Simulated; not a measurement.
## Metal on semiconductor: SiC/AlN/TiB2

Wanted: barrier heights, local density of states and T(E) for SiC/AlN/TiB2. The semiconductor is SiC zinc blende(111), undoped, with its far face capped by hydrogen, and the metal is TiB2 AlB2(0001), with AlN wurtzite(0001) between them (whole bilayers). After relaxation the nearest pair at the metal is Ti–Al at 2.93 Å, at a slant. The common net has a side of 3.097 Å, which strains the semiconductor by +0.0 %, the layer between by -1.1 % and the metal by +2.2 %, against typed lattice constants near PBE's. The first steps treat the bulk crystals alone.

Main program and level: unnamed code; PBE DFT, plane waves, PAW files, in the first sound run; inputs show where later runs differ.

Report form: the programs' logs are mostly left out.

### Step 1. The starting structure

The structure is cubic, space group F-43m (No. 216). The conventional cell has a = 4.380 Å, b = 4.380 Å, c = 4.380 Å, α = 90.00°, β = 90.00°, γ = 90.00°. Nearest to Si lie 4 C at 1.90 Å. C has 4 Si at 1.90 Å nearest. Farther neighbours are not listed.

### Step 2. The strained electrode, 6 atoms, electrode SiC zinc blende(111)

The electrode is held to the junction's net and relaxed along the normal; its spacing is used for the ideal lead layers.

input.yaml

```yaml
crystal:
  lattice:
    - [3.097, 0.0, 0.0]
    - [-1.5485, 2.6820806755, 0.0]
    - [0.0, 0.0, 7.5866014998]
  atoms:
    - { symbol: Si, position: [0.0, 0.0, 0.0] }
    - { symbol: C, position: [0.0, 0.0, 0.25] }
    - { symbol: Si, position: [0.3333333333, 0.6666666667, 0.3333333333] }
    - { symbol: C, position: [0.3333333333, 0.6666666667, 0.5833333333] }
    - { symbol: Si, position: [0.6666666667, 0.3333333333, 0.6666666667] }
    - { symbol: C, position: [0.6666666667, 0.3333333333, 0.9166666667] }
kpoints:
  mp_grid: { grid: [12, 12, 4] }
scf:
  occupations: { method: fermi_dirac, width: 0.1 }
  max_iter: 150
hamiltonian:
  xc: pbe
relax:
  f_tol: 0.01
  max_steps: 40
  cell: { fix: [a, b, angles] }
```

The run is started by

```bash
> dft run input.yaml --threads 4 --pin off --max-ram 16384MiB --backend cpu --events-out ev --progress --plain --runs-dir out
```

Wall time 4.6 s (4 threads of Intel Xeon Platinum 8375C at 2.90GHz (Ice Lake), shared host); peak memory 0.49 GiB.

Little changed from the start: no atom moved by 0.005 Å and no cell edge by 0.1 %.

This step gave:

| Property | Result |
| --- | --- |
| free energy | -2661.4807 eV |
| Fermi energy | 10.07 eV |
| pressure | -0.01165 GPa |

### Step 3. Layer spacing of the electrode, 3 atoms, electrode TiB2 AlB2(0001)

System of this step: TiB2. It takes space group P6/mmm (No. 191, hexagonal). Conventional cell: a = 3.097 Å, b = 3.097 Å, c = 3.180 Å, α = 90.00°, β = 90.00°, γ = 120.00°. Ti has 12 B at 2.39 Å nearest. Nearest to B lie 3 B at 1.79 Å and 6 Ti at 2.39 Å. Farther neighbours are not listed.

input.yaml, the sections that differ from step 2:

```yaml
crystal:
  lattice:
    - [3.097, 0.0, 0.0]
    - [-1.5485, 2.6820806755, 0.0]
    - [0.0, 0.0, 3.1800042904]
  atoms:
    - { symbol: Ti, position: [0.0, 0.0, 0.0] }
    - { symbol: B, position: [0.3333333333, 0.6666666667, 0.5] }
    - { symbol: B, position: [0.6666666667, 0.3333333333, 0.5] }
kpoints:
  mp_grid: { grid: [12, 12, 10] }
# scf, hamiltonian, relax: as in step 2
```

The job ended after 2.4 s (4 threads; peak memory 0.42 GiB).

Relaxation path:

| step | energy less that of the first step (eV) | largest force component (eV/Å) | pressure (GPa) | volume (Å³) |
| --- | --- | --- | --- | --- |
| 1 | 0.0000 | 0.0000 | -7.94 | 26.41 |
| 2 | -0.0005 | 0.0000 | -8.85 | 26.54 |
| 3 | -0.0005 | 0.0000 | -8.80 | 26.53 |
| 4* | -0.0007 | 0.0000 | -8.79 | 26.53 |

Relaxation steps marked * repeat the geometry before them on a plane-wave basis chosen anew for their cell, so energy and pressure can jump there.

Forces are held to the 24 operations that the run works with; a distortion that breaks them can't arise in this run.

| conventional cell, symmetrised | before | after | change |
| --- | --- | --- | --- |
| a (Å) | 3.097 | 3.097 | -0.0 % |
| b (Å) | 3.097 | 3.097 | -0.0 % |
| c (Å) | 3.180 | 3.194 | +0.4 % |
| volume (Å³/atom) | 8.80 | 8.84 | +0.4 % |

Final coordinates:

```cif
data_structure
_symmetry_space_group_name_H-M 'P 1'
_symmetry_Int_Tables_number 1
_cell_length_a 3.0970
_cell_length_b 3.0970
_cell_length_c 3.1937
_cell_angle_alpha 90.000
_cell_angle_beta 90.000
_cell_angle_gamma 120.000
_cell_volume 26.53
loop_
_atom_site_label
_atom_site_type_symbol
_atom_site_fract_x
_atom_site_fract_y
_atom_site_fract_z
_atom_site_occupancy
Ti1 Ti 0.00000 0.00000 0.00000 1
B2 B 0.33333 0.66667 0.50000 1
B3 B 0.66667 0.33333 0.50000 1
```

This step gave:

- free energy: -2814.6537 eV
- Fermi energy: 14.64 eV
- pressure: -8.788 GPa

### Step 4. Relaxing the interfaces

System of this step: SiC/AlN/TiB2. The cell holds 22 atoms: 3 C, 3 Si, 4 N, 4 Al, 3 Ti, 4 B and 1 H. Its edges and angles: a = 3.097 Å, b = 3.097 Å, c = 40.334 Å, α = 90.0°, β = 90.0°, γ = 120.0°. Vacuum lies along c.

The bonds at the contact set its dipole, and with it the barrier heights, so the interface is relaxed first in a short slab. The dipole correction removes the field between the unlike outer faces.

input.yaml

```yaml
crystal:
  lattice:
    - [3.097, 0.0, 0.0]
    - [-1.5485, 2.6820806755, 0.0]
    - [0.0, 0.0, 40.3344075694]
  atoms:
    - { symbol: C, position: [0.0, 0.0, 0.1983418248] }
    - { symbol: Si, position: [0.33333333, 0.66666667, 0.2140162038] }
    - { symbol: C, position: [0.33333333, 0.66666667, 0.2610393409] }
    - { symbol: Si, position: [0.66666667, 0.33333333, 0.2767137199] }
    - { symbol: C, position: [0.66666667, 0.33333333, 0.3237368569] }
    - { symbol: Si, position: [0.0, 0.0, 0.339411236] }
    - { symbol: "N", position: [0.0, 0.0, 0.3857736375] }
    - { symbol: Al, position: [0.33333333, 0.66666667, 0.400568245] }
    - { symbol: "N", position: [0.33333333, 0.66666667, 0.4484626525] }
    - { symbol: Al, position: [0.0, 0.0, 0.46325726] }
    - { symbol: "N", position: [0.0, 0.0, 0.5111516675] }
    - { symbol: Al, position: [0.33333333, 0.66666667, 0.5259462751] }
    - { symbol: "N", position: [0.33333333, 0.66666667, 0.5738406825] }
    - { symbol: Al, position: [0.0, 0.0, 0.5886352901] }
    - { symbol: Ti, position: [0.33333333, 0.66666667, 0.6439762117] }
    - { symbol: B, position: [0.66666667, 0.33333333, 0.6833967026] }
    - { symbol: B, position: [0.0, 0.0, 0.6833967026] }
    - { symbol: Ti, position: [0.33333333, 0.66666667, 0.7228171935] }
    - { symbol: B, position: [0.66666667, 0.33333333, 0.7622376843] }
    - { symbol: B, position: [0.0, 0.0, 0.7622376843] }
    - { symbol: Ti, position: [0.33333333, 0.66666667, 0.8016581752] }
    - { symbol: H, position: [0.0, 0.0, 0.1710698239] }
kpoints:
  mp_grid: { grid: [8, 8, 1] }
scf:
  occupations: { method: fermi_dirac, width: 0.1 }
  max_iter: 150
hamiltonian:
  xc: pbe
efield:
  axis: 3
  dipole_correction: true
relax:
  f_tol: 0.04
  max_steps: 60
output:
  forces: true
```

Run time: 41 s. Hardware: 4 threads; peak memory 1.1 GiB; 2.6 min of CPU time.

This run has no spin polarisation although its electron count is odd.

Step by step:

| step | energy less that of the first step (eV) | largest force component (eV/Å) |
| --- | --- | --- |
| 1 | 0.0000 | 1.1530 |
| 2 | -0.1860 | 0.7817 |
| 3 | -0.2555 | 0.4249 |
| 4 | -0.2647 | 0.1622 |
| 5 | -0.2666 | 0.0867 |
| 6 | -0.2668 | 0.0264 |

Forces are held to the 6 operations that the run works with; a distortion that breaks them can't arise in this run.

The atoms that moved most (Å):

| atom | dx | dy | dz | length |
| --- | --- | --- | --- | --- |
| Ti15 | 0.000 | 0.000 | 0.124 | 0.124 |
| N7 | 0.000 | 0.000 | -0.118 | 0.118 |
| N9 | 0.000 | 0.000 | -0.106 | 0.106 |
| B20 | 0.000 | 0.000 | 0.103 | 0.103 |
| B19 | 0.000 | 0.000 | 0.102 | 0.102 |
| N11 | 0.000 | 0.000 | -0.089 | 0.089 |
| Ti18 | 0.000 | 0.000 | 0.084 | 0.084 |
| N13 | 0.000 | 0.000 | -0.073 | 0.073 |

Numbers from this step:

```
free energy  : -14501.6597 eV
Fermi energy : 6.640 eV
```

The largest force component on a free atom ends at 0.026 eV/Å. At one or more of this run's solves the program warned of density in the dipole ramp over its bound, where dipole, forces and levels can be off.

### Step 5. T(E) from the semiconductor into the metal, atomic planes in the barrier 4, gap between the electrodes 7.38 Å

This step: PBE DFT, plane waves, PAW files; ballistic transmission by layer matching between semi-infinite leads.

System of this step: SiC/AlN/TiB2. The cell holds 37 atoms: 7 C, 7 Si, 2 N, 2 Al, 6 Ti, 12 B and 1 H. Its edges and angles: a = 3.097 Å, b = 3.097 Å, c = 55.766 Å, α = 90.0°, β = 90.0°, γ = 120.0°. Regions: left electrode, 14 atoms (7 C and 7 Si); barrier, 4 atoms (2 N and 2 Al); right electrode, 18 atoms (6 Ti and 12 B). Vacuum lies along c.

The semiconductor is one lead and the metal the other. The lead's open channels mark its band edges against the Fermi level.

input.yaml

```yaml
crystal:
  lattice:
    - [3.097, 0.0, 0.0]
    - [-1.5485, 2.6820806755, 0.0]
    - [0.0, 0.0, 55.7658759431]
  atoms:
    - { symbol: C, position: [0.66666667, 0.33333333, 0.1452501169] }
    - { symbol: Si, position: [0.0, 0.0, 0.1565851731] }
    - { symbol: C, position: [0.0, 0.0, 0.1905945572] }
    - { symbol: Si, position: [0.33333333, 0.66666667, 0.2019296133] }
    - { symbol: C, position: [0.33333333, 0.66666667, 0.2359389974] }
    - { symbol: Si, position: [0.66666667, 0.33333333, 0.2472740536] }
    - { symbol: C, position: [0.66666667, 0.33333333, 0.2812834377] }
    - { symbol: Si, position: [0.0, 0.0, 0.2926184939] }
    - { symbol: C, position: [0.0, 0.0, 0.326627878] }
    - { symbol: Si, position: [0.33333333, 0.66666667, 0.3379629341] }
    - { symbol: C, position: [0.33333333, 0.66666667, 0.3719723183] }
    - { symbol: Si, position: [0.66666667, 0.33333333, 0.3833073744] }
    - { symbol: C, position: [0.66666667, 0.33333333, 0.4176184679] }
    - { symbol: Si, position: [0.0, 0.0, 0.4280759844] }
    - { symbol: "N", position: [0.0, 0.0, 0.4606310828] }
    - { symbol: Al, position: [0.33333333, 0.66666667, 0.4726733715] }
    - { symbol: "N", position: [0.33333333, 0.66666667, 0.5061953186] }
    - { symbol: Al, position: [0.0, 0.0, 0.5187773669] }
    - { symbol: Ti, position: [0.33333333, 0.66666667, 0.5604520188] }
    - { symbol: B, position: [0.66666667, 0.33333333, 0.5876627449] }
    - { symbol: B, position: [0.0, 0.0, 0.5878277176] }
    - { symbol: Ti, position: [0.33333333, 0.66666667, 0.616762549] }
    - { symbol: B, position: [0.66666667, 0.33333333, 0.6453972888] }
    - { symbol: B, position: [0.0, 0.0, 0.6453972888] }
    - { symbol: Ti, position: [0.33333333, 0.66666667, 0.6740320287] }
    - { symbol: B, position: [0.66666667, 0.33333333, 0.7026667685] }
    - { symbol: B, position: [0.0, 0.0, 0.7026667685] }
    - { symbol: Ti, position: [0.33333333, 0.66666667, 0.7313015084] }
    - { symbol: B, position: [0.66666667, 0.33333333, 0.7599362482] }
    - { symbol: B, position: [0.0, 0.0, 0.7599362482] }
    - { symbol: Ti, position: [0.33333333, 0.66666667, 0.7885709881] }
    - { symbol: B, position: [0.66666667, 0.33333333, 0.8172057279] }
    - { symbol: B, position: [0.0, 0.0, 0.8172057279] }
    - { symbol: Ti, position: [0.33333333, 0.66666667, 0.8458404678] }
    - { symbol: B, position: [0.66666667, 0.33333333, 0.8744752076] }
    - { symbol: B, position: [0.0, 0.0, 0.8744752076] }
    - { symbol: H, position: [0.66666667, 0.33333333, 0.1255247924] }
kpoints:
  mp_grid: { grid: [12, 12, 1] }
scf:
  occupations: { method: fermi_dirac, width: 0.1 }
  max_iter: 150
hamiltonian:
  xc: pbe
efield:
  axis: 3
  dipole_correction: true
output:
  transmission:
    kmesh: [18, 18]
    e_range: [-2.5, 2.5]
    de: 0.05
    leads: [[5, 7], [27, 30]]
  dos: { projected: true, e_range: [-6, 5], de: 0.05 }
  write_potential: true
  write_density: true
  volumetric_format: npy
  elf: true
```

Elapsed: 1.9 min, on 4 threads; peak memory 2.3 GiB.

This step gave:

* free energy: -24958.8552 eV
* Fermi energy: 8.307 eV
* level to which the leads are filled: 0 eV from the Fermi level
* transmission at the Fermi level (a spin, zone mean): 0
* channels of the lower lead: 0.02778
* channels of the upper lead: 0.1574
* potential step in the lower lead: 126.2 meV
* potential step in the upper lead: 53.8 meV

One spin. Table of transmission, zone mean by energy, zero at the Fermi level:

| energy (eV) | transmission, zone mean |
| --- | --- |
| -2.50 | 0.00315 |
| -2.35 | 0.00226 |
| -2.25 | 0.00188 |
| -2.10 | 0.00128 |
| -1.95 | 7.0e-4 |
| -1.80 | 0.00175 |
| -1.70 | 0.00174 |
| -1.55 | 6.5e-5 |
| -1.40 | 0 |
| -1.30 | 0 |
| -1.15 | 0 |
| -1.00 | 0 |
| -0.90 | 0 |
| -0.75 | 0 |
| -0.60 | 0 |
| -0.45 | 0 |
| -0.35 | 0 |
| -0.20 | 0 |
| -0.05 | 0 |
| 0.00 | 0 |
| 0.05 | 0 |
| 0.20 | 0 |
| 0.35 | 0 |
| 0.45 | 0 |
| 0.60 | 4.1e-6 |
| 0.75 | 1.6e-4 |
| 0.90 | 2.5e-4 |
| 1.00 | 0.00192 |
| 1.15 | 0.0151 |
| 1.25 | 0.0527 |
| 1.30 | 0.0370 |
| 1.40 | 0.0270 |
| 1.55 | 0.0328 |
| 1.70 | 0.0339 |
| 1.80 | 0.0337 |
| 1.95 | 0.0364 |
| 2.05 | 0.0588 |
| 2.10 | 0.0479 |
| 2.25 | 0.0541 |
| 2.35 | 0.104 |
| 2.50 | 0.0780 |

One spin. The open channels, zone mean by energy, zero at the Fermi level:

| energy (eV) | lower lead | upper lead |
| --- | --- | --- |
| -2.400 | 0.769 | 0.920 |
| -2.200 | 0.620 | 0.790 |
| -2.000 | 0.435 | 0.781 |
| -1.800 | 0.287 | 0.725 |
| -1.600 | 0.0648 | 0.781 |
| -1.400 | 0 | 0.880 |
| -1.200 | 0 | 0.843 |
| -1.000 | 0 | 0.731 |
| -0.800 | 0 | 0.676 |
| -0.600 | 0 | 0.639 |
| -0.400 | 0 | 0.299 |
| -0.200 | 0 | 0.269 |
| 0.000 | 0.0278 | 0.157 |
| 0.200 | 0.0648 | 0.509 |
| 0.400 | 0.120 | 0.694 |
| 0.600 | 0.176 | 0.830 |
| 0.800 | 0.213 | 0.960 |
| 1.000 | 0.306 | 1.03 |
| 1.200 | 0.343 | 1.20 |
| 1.400 | 0.361 | 1.40 |
| 1.600 | 0.509 | 1.56 |
| 1.800 | 0.565 | 1.63 |
| 2.000 | 0.602 | 1.85 |
| 2.200 | 0.639 | 2.02 |
| 2.400 | 0.843 | 2.02 |

Projected DOS an atom over height of the atomic layer and energy from the Fermi level. Layers: H C Si C Si C Si C Si C Si C Si C Si N Al N Al Ti B2 Ti B2 Ti B2 Ti B2 Ti B2 Ti B2; projections on atoms miss part of the total, and the computed bands can run out at the top of the range; a column is the mean of 2 neighbouring layers, the last of those left over.

Ten even steps from '0' (0.00 states/eV) to '9' (1.54 states/eV), each cell a mean:
```
1211111113222221
1111111113333320
1221122225433430
1122221226545481
0100111216999991
0011111104687861
0000011105445530
0000000007333320
0000000004222210
0000000001111111
0000000002111124
0000000003211111
0000000006222223
1000000015222222
1122110001322233
2333321011444431
2333332131333332
2433333141222222
2333333331222221
2333333441222210
2222233441111111
2222223421111111
```
Columns: height of the atomic layer (Å) from 7.55 to 48.8 (not evenly spaced); rows upwards: energy from the Fermi level (eV) from -6 to 5.

Electrostatic potential energy in the ca plane at fractional y = 0.000, with atoms of Si and C and N and Al and B within 0.2 Å of it. With pseudopotentials it is smooth inside the atoms' cores, unlike the true potential.

Ten even steps from '0' (-51 eV) to '9' (9 eV), each cell a mean:
```
03751169999778878999998303899997204899996115
47887789999877779999999878999999778999998778
89999888999998899998889999998899999988899999
99999877899999999987789999987789999987789999
99999878899999999998789999987789999987889999
78999889999987789999999989999999989998999889
15874479999877778999998535899998536999997447
02740059999778878999997102799996103899995004
```
Columns run along c (16.0 Å, from fractional 0.43 to 0.72 of the cell; values clipped at the 3rd and 97th percentile), rows up along a (3.1 Å). Atoms in or near the plane, at fractional coordinates: N at (0.46, 0.00), Al at (0.52, 0.00), B at (0.59, 0.00), B at (0.65, 0.00), B at (0.70, 0.00).

ELF in the ca plane at fractional y = 0.000, with atoms of Si and C and N and Al and B within 0.2 Å of it. It is the smooth field of the valence electrons, not physical close to the nuclei.

Values, 5 rows by 16 columns, each cell a mean:
```
0.60 0.36 0.10 0.18 0.16 0.40 0.43 0.68 0.66 0.13 0.18 0.32 0.71 0.39 0.48 0.52
0.71 0.37 0.53 0.63 0.31 0.72 0.38 0.52 0.48 0.33 0.64 0.37 0.33 0.15 0.57 0.49
0.44 0.35 0.72 0.78 0.38 0.67 0.31 0.20 0.21 0.44 0.69 0.31 0.19 0.17 0.46 0.39
0.78 0.37 0.38 0.49 0.26 0.69 0.40 0.66 0.59 0.25 0.54 0.37 0.45 0.19 0.61 0.55
0.43 0.35 0.05 0.10 0.13 0.29 0.47 0.57 0.63 0.10 0.09 0.31 0.78 0.47 0.37 0.46
```
Columns run along c (16.0 Å, from fractional 0.32 to 0.61 of the cell), rows up along a (3.1 Å). Atoms in or near the plane, at fractional coordinates: C at (0.33, 0.00), Si at (0.43, 0.00), N at (0.46, 0.00), Al at (0.52, 0.00), B at (0.59, 0.00).

Valence density in the ca plane at fractional y = 0.000, with atoms of Si and C and N and Al and B within 0.2 Å of it. It is the smooth field of the valence electrons, not physical close to the nuclei.

Ten even steps from '0' (0.0 e/Å³) to '9' (1.8 e/Å³), each cell a mean:
```
00000000000000000000111013589731000000000111
00000000000000000000122212245421000111000122
00000000000000000000122210112211012222111122
00000000000000000001122100001111113442111222
00000000000000000001122110011211112332111222
00000000000000000000122211123321001121001122
00000000000000000000121112468631000000000121
00000000000000000000110014699841000000000110
```
Columns run along c (16.0 Å, from fractional 0.01 to 0.29 of the cell), rows up along a (3.1 Å). Atoms in or near the plane, at fractional coordinates: Si at (0.16, 0.00), C at (0.19, 0.00), Si at (0.29, 0.00).

The semiconductor's channels close between -1.55 and -0.15 eV. In the worse lead the potential repeats within 126 meV, which the program flags as too much for a lead, so a field runs through the lead, as a polar stacking gives, or the lead is short. At one or more of this run's solves the program warned of density in the dipole ramp over its bound, where dipole, forces and levels can be off.

[end of part 1 of 3]

[Logs are printed without paths, hosts, clocks, repeated set-up lines and the standing remarks that a program may print on its own settings, such as how far it seeks lower states.]

[Hosts, paths, dates, database ids (printed as entryN), source tags and the programs' standing remarks are cut or masked in the printed files.]
